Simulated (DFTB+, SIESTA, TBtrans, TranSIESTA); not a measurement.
# Green-function transport: biphenyldithiolate between two C chains (relaxed at zero bias, lead layers held), part 3 of 6

Aim: how much does the transmission of biphenyldithiolate between two C chains (relaxed at zero bias, lead layers held) hang on the level of theory, and what does each level cost? The current runs along the third cell vector; the first and last atoms are layers of the leads.

SIESTA 5.4.2, TranSIESTA 5.4.2, TBtrans 5.4.2, DFTB+ 25.1 with libNEGF and DFTB+ 25.1; PBE, numerical atomic orbitals (DZP), PseudoDojo norm-conserving files converted to PSML; other levels are named step by step (the session's first sound run).

So far, conductance (G₀): step 5 (transmission at zero bias, case PBE, DZP) 0.00796. Also open channels of the lead: step 5 2.00.

## Step 6: Self-consistent junction under bias, bias 0.25 V

This step: PBE, numerical atomic orbitals (DZP), PseudoDojo norm-conserving files converted to PSML; open system by non-equilibrium Green functions (TranSIESTA 5.4.2).

The lower lead's level is set to +0.125 eV and the upper one's to -0.125 eV. The run starts from the density of the voltage before, since a large jump in bias often fails to converge.

The input, DEV.fdf:

```
SystemLabel DEV
NumberOfAtoms 38
NumberOfSpecies 3
%block ChemicalSpeciesLabel
  1 6 C
  2 16 S
  3 1 H
%endblock ChemicalSpeciesLabel
LatticeConstant 1.0 Ang
%block LatticeVectors
  11.838999 0.000000 0.000000
  0.000000 9.792978 0.000000
  0.000000 0.000000 32.298288
%endblock LatticeVectors
AtomicCoordinatesFormat Ang
%block AtomicCoordinatesAndAtomicSpecies
  5.919500 4.896489 0.640000 1
  5.919500 4.896489 1.920000 1
  5.919500 4.896489 3.200000 1
  5.919500 4.896489 4.480000 1
  5.919500 4.896489 5.760000 1
  5.919500 4.896489 7.040000 1
  5.770559 4.901254 8.373270 1
  5.654475 4.895003 9.659468 1
  4.497644 4.737946 10.861957 2
  5.109406 4.679999 12.557949 1
  6.990664 5.819412 12.551912 3
  3.276956 3.538834 12.922313 3
  6.252217 5.262494 13.164188 1
  4.165781 4.012617 13.390047 1
  6.440039 5.145094 14.564832 1
  4.352323 3.924872 14.783678 1
  7.329334 5.621198 15.028686 3
  3.611827 3.364973 15.391321 3
  5.501261 4.482316 15.410048 1
  7.729063 3.509233 16.712891 3
  5.716903 4.358710 16.896118 1
  6.939576 3.849989 17.414386 1
  3.749389 5.128858 17.474360 3
  4.717137 4.729896 17.843963 1
  7.155816 3.731885 18.803581 1
  8.115123 3.316339 19.177040 3
  4.923192 4.620623 19.241159 1
  6.155886 4.122434 19.737662 1
  4.120497 4.919318 19.946087 3
  6.568041 3.612337 21.420631 2
  6.003125 4.613548 22.641853 1
  5.962890 4.736635 23.926209 1
  5.919500 4.896489 25.258288 1
  5.919500 4.896489 26.538288 1
  5.919500 4.896489 27.818288 1
  5.919500 4.896489 29.098288 1
  5.919500 4.896489 30.378288 1
  5.919500 4.896489 31.658288 1
%endblock AtomicCoordinatesAndAtomicSpecies
XC.Functional GGA
XC.Authors PBE
PAO.BasisSize DZP
PAO.EnergyShift 0.01 Ry
PAO.SplitNorm 0.15
Mesh.Cutoff 250 Ry
ElectronicTemperature 300 K
Spin non-polarized
MaxSCFIterations 120
SCF.MustConverge true
SCF.DM.Tolerance 0.002
SCF.H.Tolerance 0.03 eV
TS.SCF.DM.Tolerance 0.0001
TS.SCF.H.Tolerance 3.675e-04 Ry
SCF.Mixer.Method Pulay
SCF.Mixer.Weight 0.1
SCF.Mixer.History 4
WriteMullikenPop 1
%block kgrid.MonkhorstPack
  1 0 0 0.0
  0 1 0 0.0
  0 0 5 0.0
%endblock kgrid.MonkhorstPack
%block TS.Elecs
  Left
  Right
%endblock TS.Elecs
%block TS.Elec.Left
  HS ELEC.TSHS
  DM-init bulk
  chemical-potential Left
  semi-inf-direction -A3
  electrode-position 1
  bulk true
  Eta 0.0001 eV
  Out-of-core true
  tbt.Out-of-core false
%endblock TS.Elec.Left
%block TS.Elec.Right
  HS ELEC.TSHS
  DM-init bulk
  chemical-potential Right
  semi-inf-direction +A3
  electrode-position end -1
  bulk true
  Eta 0.0001 eV
  Out-of-core true
  tbt.Out-of-core false
%endblock TS.Elec.Right
%block TS.ChemPots
  Left
  Right
%endblock TS.ChemPots
%block TS.ChemPot.Left
  mu V/2
  contour.eq
    begin
      C-Left
      T-Left
    end
%endblock TS.ChemPot.Left
%block TS.Contour.C-Left
  part circle
  from -40.0 eV + V/2 to -10 kT + V/2
  points 25
  method g-legendre
%endblock TS.Contour.C-Left
%block TS.Contour.T-Left
  part tail
  from prev to inf
  points 10
  method g-fermi
%endblock TS.Contour.T-Left
%block TS.ChemPot.Right
  mu -V/2
  contour.eq
    begin
      C-Right
      T-Right
    end
%endblock TS.ChemPot.Right
%block TS.Contour.C-Right
  part circle
  from -40.0 eV - V/2 to -10 kT - V/2
  points 25
  method g-legendre
%endblock TS.Contour.C-Right
%block TS.Contour.T-Right
  part tail
  from prev to inf
  points 10
  method g-fermi
%endblock TS.Contour.T-Right
TS.Elecs.Neglect.Principal true
TS.Contours.Eq.Pole 2.5 eV
%block TS.Contours.nEq
  neq
%endblock TS.Contours.nEq
%block TS.Contour.nEq.neq
  part line
  from -|V|/2 - 5 kT to |V|/2 + 5 kT
  delta 0.02 eV
  method mid-rule
%endblock TS.Contour.nEq.neq
SaveElectrostaticPotential true
DM.UseSaveDM true
SolutionMethod transiesta
TS.Voltage 0.25 eV
TS.SCF.dQ.Converge false
TS.Contours.nEq.Eta 0.005 eV
```

The run is started by

```bash
$ OMP_NUM_THREADS=1 mpirun -n 2 siesta DEV.fdf > dzp.scf0.25.out
```

The program printed:

```text
[set-up: chosen lines alone; mixer, timer, moment and ruler lines and repeats of a warning are left out throughout]
                           *  WELCOME TO SIESTA  *
reinit: Reading from file DEV.fdf
reinit: System Label: DEV
# WARNING: This information might be incomplete!
siesta: System type = chain
initatomlists: Number of atoms, orbitals, and projectors:     38   430   300
redata: Spin configuration                          = none
redata: Mesh Cutoff                                 =   250.0000 Ry
redata: Max. number of SCF Iter                     =      120
Total number of electrons:   132.000000
siesta: k-grid: Number of k-points = 3
ts: Voltage                                         =    0.2500 Volts
ts: Electronic temperature                          =  300.000000 K
ts: Solution method                                 =    BTD
ts:           >> Electrodes <<
ts: >> Left
ts:   Semi-infinite direction for electrode         = negative wrt. E3
ts:   Chemical shift                                =    0.125000 eV
ts:   Electronic temperature                        =  300.000000 K
ts:   Bulk H, S in electrode region                 =    T
ts: >> Right
ts:   Semi-infinite direction for electrode         = positive wrt. E3
ts:   Chemical shift                                =   -0.125000 eV
ts:   Electronic temperature                        =  300.000000 K
ts:   Bulk H, S in electrode region                 =    T
ts:            >> Residual contour <<
ts:    Number of poles                              =   16
ts:    Number of poles                              =   16
ts:          >> Equilibrium contour <<
ts:         >> non-Equilibrium contour <<
 Left principal cell is perfect!
 Right principal cell is perfect!
Attempting to read DM, EDM from TSDE file... Succeeded...
                     *  WELCOME TO TRANSIESTA  *
InitMesh: MESH = 120 x 96 x 320 = 3686400
InitMesh: Mesh cutoff (required, used) =   250.000   265.592 Ry
[...]
transiesta: Charge distribution, target =    132.00000
Total charge                  [Q]  :    131.86585
Device                        [D]  :     82.42514
Left                          [E1] :    22.36469
Left                 / device [C1] :     1.54747
Right                         [E2] :    22.36469
Right                / device [C2] :     1.52856
Other                         [O]  :      1.63531
Excess charge                [dQ]  : -1.34149E-01
ts-q:         D        E1        C1        E2        C2         dQ
ts-q:    82.428    22.365     1.588    22.365     1.462 -0.157E+00
[...]
iscf     Eharris(eV)        E_KS(eV)     FreeEng(eV)     dDmax    Ef(eV) dHmax(eV)
ts-scf:    1    -6509.460088    -6510.385884    -6510.385884  0.091781 -4.661800  2.146930
ts-q:    82.455    22.365     1.374    22.365     1.609 -0.196E+00
ts-scf:    2    -6504.498786    -6508.694944    -6508.694944  0.326341 -4.661800  5.032537
ts-q:    82.482    22.365     1.570    22.365     1.543 -0.393E-01
ts-scf:    3    -6514.957212    -6512.507426    -6512.507426  0.264838 -4.661800  0.740179
ts-q:    82.445    22.365     1.559    22.365     1.530 -0.102E+00
ts-scf:    4    -6510.520846    -6511.528954    -6511.528954  0.026329 -4.661800  0.342352
ts-q:    82.417    22.365     1.546    22.365     1.523 -0.149E+00
ts-scf:    5    -6510.020217    -6510.785166    -6510.785166  0.021842 -4.661800  0.096881
ts-q:    82.426    22.365     1.549    22.365     1.527 -0.133E+00
ts-scf:    6    -6511.281342    -6511.031039    -6511.031039  0.005406 -4.661800  0.010628
ts-q:    82.425    22.365     1.548    22.365     1.527 -0.135E+00
ts-scf:    7    -6510.967467    -6510.999554    -6510.999554  0.000928 -4.661800  0.017164
ts-q:    82.426    22.365     1.549    22.365     1.527 -0.134E+00
ts-scf:    8    -6511.047531    -6511.023354    -6511.023354  0.001048 -4.661800  0.002943
ts-q:    82.426    22.365     1.549    22.365     1.527 -0.134E+00
ts-scf:    9    -6511.022789    -6511.023064    -6511.023064  0.000099 -4.661800  0.001935
SCF Convergence by DM+H criterion
max |DM_out - DM_in|         :     0.0000994638
max |H_out - H_in|      (eV) :     0.0019347021
     Q(TS) - Q(dev)          :    -0.1338649704
SCF cycle converged after 9 iterations
[...]
siesta: E_KS(eV) =            -5283.2368
[...]
Max    2.244110    constrained
[...]
Max    2.093671    constrained
[...]
transiesta: Charge distribution, target =    132.00000
Total charge                  [Q]  :    131.86614
Device                        [D]  :     82.42560
Left                          [E1] :    22.36469
Left                 / device [C1] :     1.54892
Right                         [E2] :    22.36469
Right                / device [C2] :     1.52693
Other                         [O]  :      1.63531
Excess charge                [dQ]  : -1.33865E-01
[...]
siesta: Final energy (eV):
siesta:  Band Struct. =   -1709.619012
siesta:       Kinetic =    3390.008625
siesta:       Hartree =    9514.287999
siesta:         Edftu =       0.000000
siesta:       Eso     =       0.000000
siesta:    Ext. field =       0.000000
siesta:         Exch. =   -1695.504071
siesta:         Corr. =    -156.104590
siesta:     Bulk bias =       0.000000
siesta:   Exch.-corr. =   -1851.608660
siesta:  Ion-electron =  -22119.727082
siesta:       Ion-ion =    5783.802360
siesta:       Ekinion =       0.000000
siesta: D3 dispersion =       0.000000
siesta:         Total =   -5283.236759
ts:         E-dN  =       0.232087
ts:     Band Stru =   -1114.119661
ts:       Kinetic =    2099.665949
ts:      Ion-elec =  -22057.170712
ts:         Total =   -6511.023064
siesta:         Fermi =      -4.661800
[...]
WARNING: BASIS_ENTHALPY and BASIS_HARRIS_ENTHALPY files are deprecated. They will be removed in future releases.
[...]
dhscf: Vacuum level (max, mean) =    0.055047   -0.363594 eV
[...]
Job completed
Job completed
```

It took 25 s on 2 MPI ranks of AMD EPYC 9R14 (Zen 4), shared host; peak memory 0.93 GiB.

Electrostatic, mean over the points within 1.5 Å of the atoms' projections. The potential energy less that at 0 V, bias 0.25 V by z:

| z (Å) | potential energy less that at 0 V, bias 0.25 V (eV) |
| --- | --- |
| 0 | 0.125 |
| 1 | 0.122 |
| 2 | 0.119 |
| 3 | 0.116 |
| 4 | 0.114 |
| 5 | 0.112 |
| 6 | 0.111 |
| 7 | 0.111 |
| 8 | 0.107 |
| 9 | 0.102 |
| 10 | 0.0941 |
| 11 | 0.0843 |
| 12 | 0.0654 |
| 13 | 0.0491 |
| 14 | 0.0376 |
| 15 | 0.0254 |
| 16 | 0.00510 |
| 17 | -0.0200 |
| 18 | -0.0321 |
| 19 | -0.0445 |
| 20 | -0.0575 |
| 21 | -0.0785 |
| 22 | -0.0902 |
| 23 | -0.101 |
| 24 | -0.105 |
| 25 | -0.111 |
| 26 | -0.111 |
| 27 | -0.112 |
| 28 | -0.114 |
| 29 | -0.116 |
| 30 | -0.119 |
| 31 | -0.122 |
| 32 | -0.125 |

The open region is not held to a fixed charge; it ends 0.13 electron under neutrality, which is much: levels can be shifted.

## Step 7: Transmission and current under bias, case PBE, DZP, bias 0.25 V

This step: PBE, numerical atomic orbitals (DZP), PseudoDojo norm-conserving files converted to PSML; open system by non-equilibrium Green functions (TBtrans 5.4.2).

The transmission is formed anew from the Hamiltonian under bias, and the current is its integral weighted by the difference of the leads' Fermi functions.

The input, TBT.fdf:

```
TS.Voltage 0.25 eV
%block TBT.k
  1 0 0 0.0
  0 1 0 0.0
  0 0 1 0.0
%endblock TBT.k
%block TBT.Contour.line
  from -2.0125 eV to 2.0125 eV
  delta 0.025 eV
  method mid-rule
%endblock TBT.Contour.line
TBT.T.Bulk true
TBT.DOS.Gf true
TBT.T.Eig 3
TBT.Elecs.Eta 0.0001 eV
TBT.DOS.A true
TBT.Current.Orb true
%include DEV.fdf
```

The run is started by

```bash
$ OMP_NUM_THREADS=1 mpirun -n 2 tbtrans TBT.fdf > dzp.tbt0.25.out
```

The program printed:

```text
[set-up: chosen lines alone; mixer, timer, moment and ruler lines and repeats of a warning are left out throughout]
                           *  WELCOME TO TBtrans  *
reinit: Reading from file TBT.fdf
reinit: System Label: DEV
tbt: Number of transport k-points = 1
tbt: Electronic temperature (reference)             =  300.0000 K
tbt: Voltage                                        =    0.2500 Volts
tbt:           >> Electrodes <<
tbt: >> Left
tbt:   Chemical shift                               =    0.125000 eV
tbt:   Electronic temperature                       =  300.000000 K
tbt:   Electrode self-energy imaginary Eta          =  0.1000E-03 eV
tbt: >> Right
tbt:   Chemical shift                               =   -0.125000 eV
tbt:   Electronic temperature                       =  300.000000 K
tbt:   Electrode self-energy imaginary Eta          =  0.1000E-03 eV
ts:              >> TBtrans contour <<
 Left principal cell is perfect!
 Right principal cell is perfect!
Region (26): [A]-device
  [ 7 -- 32 ]
  [ 1 -- 6 ]
  [ 33 -- 38 ]
  [ 27 -- 32 ]
Region (4): [TRI] device region
tbt: [memory] sum of electrode and sparse: 3.213 MB
tbt: Estimated file size of DEV.TBT.nc: 28.898 MB
[...]
Currents (ensure entire Fermi function window):
Left -> Right, V [V] / I [A]: 0.250000     V / 0.781902E-07 A
Left -> Right, V [V] / P [W]: 0.250000     V / -.103668E-07 W
```

Run time: 4 s. Hardware: 2 MPI ranks; peak memory 0.21 GiB.

This step gave:

| Item | Value |
| --- | --- |
| transmission at the Fermi level | 0.007981 |
| current | 1.56e-7 A, both spins |

One spin; bias 0.25 V. Transmission against energy, zero at the mean Fermi level:

| energy (eV) | transmission |
| --- | --- |
| -2.000 | 0.806 |
| -1.900 | 0.714 |
| -1.800 | 0.607 |
| -1.700 | 0.494 |
| -1.600 | 0.385 |
| -1.500 | 0.290 |
| -1.400 | 0.214 |
| -1.300 | 0.155 |
| -1.200 | 0.113 |
| -1.100 | 0.0821 |
| -1.000 | 0.0605 |
| -0.900 | 0.0453 |
| -0.800 | 0.0345 |
| -0.700 | 0.0268 |
| -0.600 | 0.0212 |
| -0.500 | 0.0171 |
| -0.400 | 0.0141 |
| -0.300 | 0.0119 |
| -0.200 | 0.0102 |
| -0.100 | 0.00892 |
| 0.000 | 0.00798 |
| 0.100 | 0.00729 |
| 0.200 | 0.00679 |
| 0.300 | 0.00646 |
| 0.400 | 0.00628 |
| 0.500 | 0.00624 |
| 0.600 | 0.00635 |
| 0.700 | 0.00661 |
| 0.800 | 0.00707 |
| 0.900 | 0.00776 |
| 1.000 | 0.00879 |
| 1.100 | 0.0103 |
| 1.200 | 0.0125 |
| 1.300 | 0.0159 |
| 1.400 | 0.0214 |
| 1.500 | 0.0307 |
| 1.600 | 0.0481 |
| 1.700 | 0.0847 |
| 1.800 | 0.176 |
| 1.900 | 0.449 |
| 2.000 | 0.959 |

The current is 0.156 μA for both spins, so I/V is 0.00807 G0. TBtrans prints one spin, half of that. By hand: Landauer's sum over the window from -0.125 to 0.125 eV: T at five even points is 0.00920, 0.00854, 0.00798, 0.00752, 0.00715, Simpson's rule gives a mean of 0.00805, and I ≈ 77.48 µS × 0.00805 × 0.25 V = 0.156 μA, with sharp Fermi edges.

## Step 8: The open system under bias, bias 0.5 V

This step: PBE, numerical atomic orbitals (DZP), PseudoDojo norm-conserving files converted to PSML; open system by non-equilibrium Green functions (TranSIESTA 5.4.2).

The bias moves on to 0.5 V from the last converged density.

Edit DEV.fdf of step 6 so:

```diff
@@ -162,3 +162,3 @@
 SolutionMethod transiesta
-TS.Voltage 0.25 eV
+TS.Voltage 0.5 eV
 TS.SCF.dQ.Converge false
```

The run is started by

```bash
$ OMP_NUM_THREADS=1 mpirun -n 2 siesta DEV.fdf > dzp.scf0.5.out
```

The program printed:

```text
[...]
initatomlists: Number of atoms, orbitals, and projectors:     38   430   300
siesta: k-grid: Number of k-points = 3
ts: Voltage                                         =    0.5000 Volts
Attempting to read DM, EDM from TSDE file... Succeeded...
InitMesh: MESH = 120 x 96 x 320 = 3686400
[...]
iscf     Eharris(eV)        E_KS(eV)     FreeEng(eV)     dDmax    Ef(eV) dHmax(eV)
[...]
ts-scf:    6    -6511.258187    -6511.026207    -6511.026207  0.004961 -4.661800  0.010625
ts-q:    82.425    22.365     1.550    22.365     1.525 -0.135E+00
[...]
ts-q:    82.426    22.365     1.550    22.365     1.525 -0.134E+00
ts-scf:    9    -6511.018644    -6511.018751    -6511.018751  0.000080 -4.661800  0.001837
[...]
SCF Convergence by DM+H criterion
max |DM_out - DM_in|         :     0.0000802102
max |H_out - H_in|      (eV) :     0.0018368562
     Q(TS) - Q(dev)          :    -0.1337133039
SCF cycle converged after 9 iterations
Total charge                  [Q]  :    131.86629
Excess charge                [dQ]  : -1.33713E-01
siesta:         Total =   -5283.232445
siesta:         Fermi =      -4.661800
dhscf: Vacuum level (max, mean) =    0.180051   -0.363281 eV
Job completed
```

It took 26 s on 2 MPI ranks; peak memory 0.88 GiB.

Electrostatic, mean over the points within 1.5 Å of the atoms' projections. Potential energy less that at 0 V, bias 0.5 V against z:

z (Å), potential energy less that at 0 V, bias 0.5 V (eV) and a bar from the least value:
```
        0      0.250 ##############################
        2      0.238 #############################
        4      0.228 #############################
        6      0.222 ############################
        8      0.214 ############################
       10      0.188 ##########################
       12      0.130 #######################
       14      0.075 ###################
       16      0.010 ################
       18     -0.064 ###########
       20     -0.115 ########
       22     -0.181 ####
       24     -0.211 ##
       26     -0.223 ##
       28     -0.228 #
       30     -0.238 #
       32     -0.250
```

The open region is not held to a fixed charge; it ends 0.13 electron under neutrality, which is much: levels can be shifted.

## Step 9: Transmission and current under bias, case PBE, DZP, bias 0.5 V

This step: PBE, numerical atomic orbitals (DZP), PseudoDojo norm-conserving files converted to PSML; open system by non-equilibrium Green functions (TBtrans 5.4.2).

Edit TBT.fdf of step 7 so:

```diff
@@ -1,2 +1,2 @@
-TS.Voltage 0.25 eV
+TS.Voltage 0.5 eV
 %block TBT.k
```

The run is started by

```bash
$ OMP_NUM_THREADS=1 mpirun -n 2 tbtrans TBT.fdf > dzp.tbt0.5.out
```

The program printed:

```text
[set-up: chosen lines alone; mixer, timer, moment and ruler lines and repeats of a warning are left out throughout]
                           *  WELCOME TO TBtrans  *
reinit: Reading from file TBT.fdf
reinit: System Label: DEV
tbt: Number of transport k-points = 1
tbt: Electronic temperature (reference)             =  300.0000 K
tbt: Voltage                                        =    0.5000 Volts
tbt:           >> Electrodes <<
tbt: >> Left
tbt:   Chemical shift                               =    0.250000 eV
tbt:   Electronic temperature                       =  300.000000 K
[...]
tbt:   Chemical shift                               =   -0.250000 eV
tbt:   Electronic temperature                       =  300.000000 K
tbt:   Electrode self-energy imaginary Eta          =  0.1000E-03 eV
ts:              >> TBtrans contour <<
 Left principal cell is perfect!
 Right principal cell is perfect!
Region (26): [A]-device
  [ 7 -- 32 ]
  [ 1 -- 6 ]
  [ 33 -- 38 ]
  [ 27 -- 32 ]
Region (4): [TRI] device region
tbt: [memory] sum of electrode and sparse: 3.213 MB
tbt: Estimated file size of DEV.TBT.nc: 28.898 MB
[...]
Currents (ensure entire Fermi function window):
Left -> Right, V [V] / I [A]: 0.500000     V / 0.161951E-06 A
Left -> Right, V [V] / P [W]: 0.500000     V / -.443453E-07 W
```

It took 4 s on 2 MPI ranks; peak memory 0.21 GiB.

One spin; bias 0.5 V. The transmission by energy, zero at the mean Fermi level:

| energy (eV) | transmission |
| --- | --- |
| -2.000 | 0.796 |
| -1.900 | 0.701 |
| -1.800 | 0.592 |
| -1.700 | 0.480 |
| -1.600 | 0.374 |
| -1.500 | 0.283 |
| -1.400 | 0.209 |
| -1.300 | 0.153 |
| -1.200 | 0.112 |
| -1.100 | 0.0818 |
| -1.000 | 0.0605 |
| -0.900 | 0.0454 |
| -0.800 | 0.0347 |
| -0.700 | 0.0270 |
| -0.600 | 0.0214 |
| -0.500 | 0.0173 |
| -0.400 | 0.0142 |
| -0.300 | 0.0120 |
| -0.200 | 0.0103 |
| -0.100 | 0.00902 |
| 0.000 | 0.00807 |
| 0.100 | 0.00736 |
| 0.200 | 0.00686 |
| 0.300 | 0.00653 |
| 0.400 | 0.00635 |
| 0.500 | 0.00631 |
| 0.600 | 0.00641 |
| 0.700 | 0.00668 |
| 0.800 | 0.00714 |
| 0.900 | 0.00785 |
| 1.000 | 0.00889 |
| 1.100 | 0.0104 |
| 1.200 | 0.0127 |
| 1.300 | 0.0162 |
| 1.400 | 0.0219 |
| 1.500 | 0.0315 |
| 1.600 | 0.0497 |
| 1.700 | 0.0885 |
| 1.800 | 0.187 |
| 1.900 | 0.481 |
| 2.000 | 0.950 |

The current is 0.324 μA for both spins, so I/V is 0.00836 G0. TBtrans prints one spin, half of that. By hand: Landauer's sum over the window from -0.25 to 0.25 eV: T at five even points is 0.0111, 0.00930, 0.00807, 0.00722, 0.00667, Simpson's rule gives a mean of 0.00833, and I ≈ 77.48 µS × 0.00833 × 0.5 V = 0.323 μA, with sharp Fermi edges.

## Step 10: The I-V curve, case PBE, DZP

This step: PBE, numerical atomic orbitals (DZP), PseudoDojo norm-conserving files converted to PSML; open system by non-equilibrium Green functions (SIESTA post-processed).

The currents of all voltages are gathered, beside the estimate that a fixed zero-bias T(E) would give.

Current through one cell, both spins against bias:

| bias (V) | self-consistent (nA) | from the zero-bias transmission (nA) |
| --- | --- | --- |
| 0.000 | 0 | 0 |
| 0.250 | 156 | 155 |
| 0.500 | 324 | 318 |

(Continued in part 4 of 6.)

[Logs are printed without paths, hosts, clocks, repeated set-up lines and the standing remarks that a program may print on its own settings, such as how far it seeks lower states.]

[Hosts, paths, dates, database ids (printed as entryN), source tags and the programs' standing remarks are cut or masked in the printed files.]

[The hand estimate by Mott's formula is printed only where it lies within 25 % of the full integral.]
